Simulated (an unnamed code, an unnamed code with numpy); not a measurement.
# GaP: band edges, effective masses and transport, part 2 of 2

Wanted: the gap, valleys, effective masses and constant-relaxation-time transport of GaP.

unnamed code; DFT r2SCAN, scalar-relativistic, plane waves, PAW; PAW set soft_1.

So far. Step 5 (Bands over the whole zone): On this path the gap is indirect, 1.85 eV, with the valence top at Γ and the conduction bottom between Γ and X. The least direct gap is 2.36 eV. Step 8 (Effective masses): The refined gap is 1.846 eV, 51 meV under the value on the ground-state mesh, which misses an extremum. The valence top is threefold here, which spin–orbit coupling would split.

## (9) Boltzmann transport at constant relaxation time

The bands are interpolated by star functions and summed on a fine mesh. With rigid bands and one relaxation time τ, the Seebeck coefficient is free of τ and the conductivities scale with it.

This step: DFT r2SCAN, scalar-relativistic, plane waves, PAW; PAW set soft_1 (unnamed code with numpy post-processing).

Numbers from this step:

```yaml
hole_density_of_states_mass_at_300_k: 1.2 m_e, all valleys
electron_density_of_states_mass_at_300_k: 1.24 m_e, all valleys; rough where light
gap_used: 1.846 eV
```

Rigid bands, constant relaxation time; rows that the mesh does not resolve are left out; x, y and z agree. Transport, by row, the first 40 of 48 rows:

| T (K) | doping (cm^-3, + holes) | mu - E_VBM (eV) | S x (uV/K) | sigma/tau x (1/(Ω m s)) | kappa_e/tau x (W/(m K s)) | S² sigma/tau x (W/(m K² s)) | R_H, B along z (cm³/C) | Lorenz number (1e-8 V²/K²) | conductivity mass (m_e) | minority/majority carriers | mean S with tau ~ 1/DOS (uV/K) |
| --- | --- | --- | --- | --- | --- | --- | --- | --- | --- | --- | --- |
| 300 | -1.00e21 | 2.09 | -57.8 | 6.76e19 | 5.04e14 | 2.26e11 | -0.00404 | 2.48 | 0.417 | 2.60e-37 | -26.1 |
| 300 | -3.00e20 | 1.962 | -82.9 | 2.17e19 | 1.49e14 | 1.49e11 | -0.0159 | 2.3 | 0.39 | 1.20e-34 | -47.4 |
| 300 | -1.00e20 | 1.895 | -145.9 | 7.92e18 | 4.69e13 | 1.69e11 | -0.0515 | 1.97 | 0.356 | 4.80e-33 | -106.7 |
| 300 | -3.00e19 | 1.849 | -237 | 2.47e18 | 1.35e13 | 1.39e11 | -0.175 | 1.83 | 0.343 | 9.50e-32 | -193.3 |
| 300 | -1.00e19 | 1.816 | -327.9 | 8.32e17 | 4.44e12 | 8.94e10 | -0.527 | 1.78 | 0.339 | 1.00e-30 | -282.5 |
| 300 | -3.00e18 | 1.783 | -430.3 | 2.51e17 | 1.33e12 | 4.64e10 | -1.76 | 1.76 | 0.337 | 1.20e-29 | -384.3 |
| 300 | -1.00e18 | 1.755 | -524.5 | 8.36e16 | 4.41e11 | 2.30e10 | -5.28 | 1.76 | 0.337 | 1.10e-28 | -478.4 |
| 300 | -1.00e17 | 1.695 | -722.8 | 8.37e15 | 4.41e10 | 4.37e9 | -52.8 | 1.75 | 0.337 | 1.10e-26 | -676.5 |
| 300 | 1.00e17 | 0.1498 | 745.7 | 6.69e15 | 4.04e10 | 3.72e9 | 66.5 | 2.02 | 0.421 | 1.10e-26 | 667.3 |
| 300 | 1.00e18 | 0.09 | 547.6 | 6.70e16 | 4.04e11 | 2.01e10 | 6.64 | 2.01 | 0.421 | 1.10e-28 | 469.4 |
| 300 | 3.00e18 | 0.0611 | 453.5 | 2.01e17 | 1.21e12 | 4.14e10 | 2.2 | 2.01 | 0.42 | 1.20e-29 | 375.8 |
| 300 | 1.00e19 | 0.0283 | 351.7 | 6.76e17 | 4.03e12 | 8.35e10 | 0.654 | 1.99 | 0.417 | 1.00e-30 | 276 |
| 300 | 3.00e19 | -0.0047 | 261.8 | 2.06e18 | 1.20e13 | 1.41e11 | 0.212 | 1.95 | 0.411 | 9.40e-32 | 193.1 |
| 300 | 1.00e20 | -0.0494 | 168.6 | 7.07e18 | 3.98e13 | 2.01e11 | 0.0595 | 1.88 | 0.399 | 5.00e-33 | 125.1 |
| 300 | 3.00e20 | -0.1125 | 89.1 | 2.13e19 | 1.30e14 | 1.69e11 | 0.0184 | 2.03 | 0.396 | 1.40e-34 | 70 |
| 300 | 1.00e21 | -0.254 | 39.5 | 6.39e19 | 4.59e14 | 1.00e11 | 0.0051 | 2.39 | 0.441 | 1.80e-37 | 20.4 |
| 600 | -1.00e21 | 2.076 | -107.2 | 6.92e19 | 1.00e15 | 7.95e11 | -0.00415 | 2.41 | 0.407 | 3.90e-19 | -56.5 |
| 600 | -3.00e20 | 1.94 | -162.1 | 2.13e19 | 3.02e14 | 5.59e11 | -0.0151 | 2.37 | 0.397 | 1.80e-17 | -102.1 |
| 600 | -1.00e20 | 1.856 | -237.3 | 7.38e18 | 9.72e13 | 4.16e11 | -0.048 | 2.19 | 0.382 | 2.80e-16 | -178.1 |
| 600 | -3.00e19 | 1.784 | -334 | 2.26e18 | 2.86e13 | 2.52e11 | -0.163 | 2.11 | 0.375 | 3.80e-15 | -274.8 |
| 600 | -1.00e19 | 1.724 | -426.6 | 7.56e17 | 9.46e12 | 1.38e11 | -0.493 | 2.09 | 0.373 | 3.60e-14 | -367.4 |
| 600 | -3.00e18 | 1.661 | -529.7 | 2.27e17 | 2.83e12 | 6.38e10 | -1.65 | 2.08 | 0.372 | 4.10e-13 | -470.4 |
| 600 | -1.00e18 | 1.603 | -624.1 | 7.58e16 | 9.43e11 | 2.95e10 | -4.94 | 2.07 | 0.372 | 3.70e-12 | -564.8 |
| 600 | -1.00e17 | 1.484 | -822.5 | 7.58e15 | 9.43e10 | 5.13e9 | -49.4 | 2.07 | 0.371 | 3.70e-10 | -763.2 |
| 600 | 1.00e17 | 0.3611 | 829.5 | 6.89e15 | 7.09e10 | 4.74e9 | 58.1 | 1.71 | 0.409 | 3.70e-10 | 776.9 |
| 600 | 1.00e18 | 0.2419 | 631.2 | 6.89e16 | 7.09e11 | 2.75e10 | 5.81 | 1.71 | 0.409 | 3.70e-12 | 578.7 |
| 600 | 3.00e18 | 0.1848 | 536.6 | 2.07e17 | 2.13e12 | 5.95e10 | 1.93 | 1.71 | 0.409 | 4.10e-13 | 484.4 |
| 600 | 1.00e19 | 0.1216 | 433.1 | 6.90e17 | 7.11e12 | 1.29e11 | 0.579 | 1.72 | 0.409 | 3.60e-14 | 381.8 |
| 600 | 3.00e19 | 0.0619 | 339.2 | 2.07e18 | 2.14e13 | 2.38e11 | 0.192 | 1.72 | 0.408 | 3.80e-15 | 290.4 |
| 600 | 1.00e20 | -0.0102 | 238.1 | 6.91e18 | 7.31e13 | 3.92e11 | 0.0563 | 1.76 | 0.408 | 2.80e-16 | 196 |
| 600 | 3.00e20 | -0.0942 | 150.9 | 2.05e19 | 2.33e14 | 4.67e11 | 0.0181 | 1.9 | 0.413 | 1.80e-17 | 117 |
| 600 | 1.00e21 | -0.245 | 78.5 | 6.33e19 | 8.45e14 | 3.90e11 | 0.00509 | 2.22 | 0.445 | 3.00e-19 | 47.4 |
| 900 | -1.00e21 | 2.054 | -148.4 | 7.04e19 | 1.46e15 | 1.55e12 | -0.00419 | 2.3 | 0.4 | 6.60e-13 | -88.1 |
| 900 | -3.00e20 | 1.901 | -222.6 | 2.12e19 | 4.47e14 | 1.05e12 | -0.0147 | 2.34 | 0.398 | 1.60e-11 | -151 |
| 900 | -1.00e20 | 1.796 | -305.3 | 7.19e18 | 1.49e14 | 6.70e11 | -0.0454 | 2.3 | 0.392 | 1.90e-10 | -232.4 |
| 900 | -3.00e19 | 1.695 | -404.5 | 2.17e18 | 4.45e13 | 3.56e11 | -0.153 | 2.28 | 0.389 | 2.30e-9 | -331.4 |
| 900 | -1.00e19 | 1.608 | -497.8 | 7.26e17 | 1.48e13 | 1.80e11 | -0.461 | 2.27 | 0.388 | 2.10e-8 | -424.7 |
| 900 | -3.00e18 | 1.514 | -601.1 | 2.18e17 | 4.44e12 | 7.88e10 | -1.54 | 2.27 | 0.388 | 2.40e-7 | -528 |
| 900 | -1.00e18 | 1.428 | -695.6 | 7.27e16 | 1.48e12 | 3.52e10 | -4.62 | 2.27 | 0.388 | 2.10e-6 | -622.5 |
| 900 | -1.00e17 | 1.249 | -893.5 | 7.27e15 | 1.56e11 | 5.81e9 | -46.2 | 2.39 | 0.388 | 2.10e-4 | -820.3 |

Mean of the diagonal. The Seebeck coefficient by p-type doping:

```csv
p-type doping (cm^-3),300 K (μV/K),600 K (μV/K),900 K (μV/K)
1.0e17,746,830,877
1.0e18,548,631,679
3.0e18,454,537,585
1.0e19,352,433,481
3.0e19,262,339,387
1.0e20,169,238,285
3.0e20,89.1,151,196
1.0e21,39.5,78.5,113
```

Table of density of states by energy, zero at the valence-band maximum; read off at these points:

| energy (eV) | density of states (states/eV/cell) |
| --- | --- |
| -1.44 | 1.33 |
| -1.40 | 1.26 |
| -1.20 | 1.20 |
| -1.00 | 0.811 |
| -0.80 | 0.614 |
| -0.60 | 0.467 |
| -0.40 | 0.325 |
| -0.20 | 0.202 |
| 0.00 | 0.014 |
| 0.20 | 0 |
| 0.40 | 0 |
| 0.60 | 0 |
| 0.80 | 0 |
| 1.00 | 0 |
| 1.20 | 0 |
| 1.40 | 0 |
| 1.60 | 0 |
| 1.80 | 0 |
| 2.00 | 0.169 |
| 2.20 | 0.445 |
| 2.40 | 0.666 |
| 2.60 | 0.798 |
| 2.80 | 1.16 |
| 3.00 | 1.48 |
| 3.12 | 1.88 |
| 3.20 | 1.75 |

Settings: bands on 18×18×18 points, 1247 star functions (5 a point), sums on 108×108×108; no shift of the gap.

The thermal density-of-states mass of electrons, 1.2 mₑ, agrees with 1.2 mₑ from the curvature and the valley count.

## (10) Outcome

```yaml
gap: 1.846 eV, indirect
valence_band_maximum: Γ
conduction_band_minimum: Γ–X at 0.85
electron_masses_m: 0.225, 0.225, 1.03
electron_valleys: 6
hole_masses_along_100_from_the_top_branch_down_m: 0.368, 0.368, 0.126
hole_masses_along_111_from_the_top_branch_down_m: 0.859, 0.859, 0.0904
seebeck_coefficient_at_300_k_n_type_1e19_cm_minus3_x_y_z: -328, -328, -328 µV/K
seebeck_coefficient_at_300_k_p_type_1e19_cm_minus3_x_y_z: 352, 352, 352 µV/K
```

**Reading.** GaP has an indirect gap of 1.85 eV at this level, from Γ to Γ–X at 0.85, with conductivity masses of 0.30 mₑ (from the curvature) for electrons and 0.42 mₑ (thermal average) for holes. The conduction valley is strongly anisotropic: its heaviest mass is 4.6 times its lightest. A second conduction valley lies only 0.197 eV higher and fills at high doping or temperature. The valence top is 3-fold degenerate, so holes have several branches whose masses depend on direction. Spin–orbit coupling, left out here, would split a branch off, which lowers the hole density of states and the p-type Seebeck coefficient. At 1e20 cm⁻³ and 300 K the power factor over τ is larger for holes, by a factor of 1.2; equal relaxation times are assumed, which favours heavy bands. Between 1e17 and 1e18 cm⁻³ the Seebeck coefficient of holes falls by 198 µV/K, the (k/e) ln 10 = 198 µV/K a decade of a non-degenerate gas. Semilocal functionals usually give gaps that are too small, and light masses that are too light along with them. Spin–orbit coupling is left out, which can shift and split bands of the heavier elements. The PAW files were made for PBE, whichever functional acts on the valence electrons.

Wall times in the study that this comes from, which may hold more runs than are used here (unnamed code, GaP, 2 atoms), all on 8 threads of Intel Xeon at 2.50GHz (Skylake/Cascade Lake), shared host:

| run | level | k-mesh | cutoff | dense mesh | runs | wall time |
| --- | --- | --- | --- | --- | --- | --- |
| SCF | r2SCAN | 6×6×6 | 500 eV | – | 1 | 2.5 s |
| cell relaxation | r2SCAN | 8×8×8 | 500 eV | – | 2 | 4.5 to 7.5 s each |
| SCF, dense-mesh levels and bands, from a saved state | r2SCAN | 8×8×8 | 500 eV | 18×18×18 | 1 | 6.6 s |
| SCF and states at listed k-points, from a saved state | r2SCAN | 8×8×8 | 500 eV | – | 3 | 2.5 to 5.6 s each |
| SCF | r2SCAN, spin-orbit | 8×8×8 | 500 eV | – | 1 | 12 s |
| SCF, dense-mesh levels and bands, from a saved state | r2SCAN, spin-orbit | 8×8×8 | 500 eV | 18×18×18 | 1 | 23 s |
| SCF and states at listed k-points, from a saved state | r2SCAN, spin-orbit | 8×8×8 | 500 eV | – | 3 | 8.5 to 21 s each |
| SCF | PBEsol | 8×8×8 | 420 eV | – | 1 | 1.4 s |
| SCF, dense-mesh levels and bands, from a saved state | PBEsol | 8×8×8 | 420 eV | 18×18×18 | 1 | 3.6 s |
| SCF and states at listed k-points, from a saved state | PBEsol | 8×8×8 | 420 eV | – | 3 | 1.5 to 3 s each |

Each time is that of one step. Some steps read the files of earlier runs, which need not all be listed here.

[Launcher and loader lines and one remark on files are left out of these logs.]

[Logs are printed without paths, hosts, clocks, repeated set-up lines and the standing remarks that a program may print on its own settings, such as how far it seeks lower states.]

[Hosts, paths, dates, database ids (printed as entryN), source tags and the programs' standing remarks are cut or masked in the printed files.]
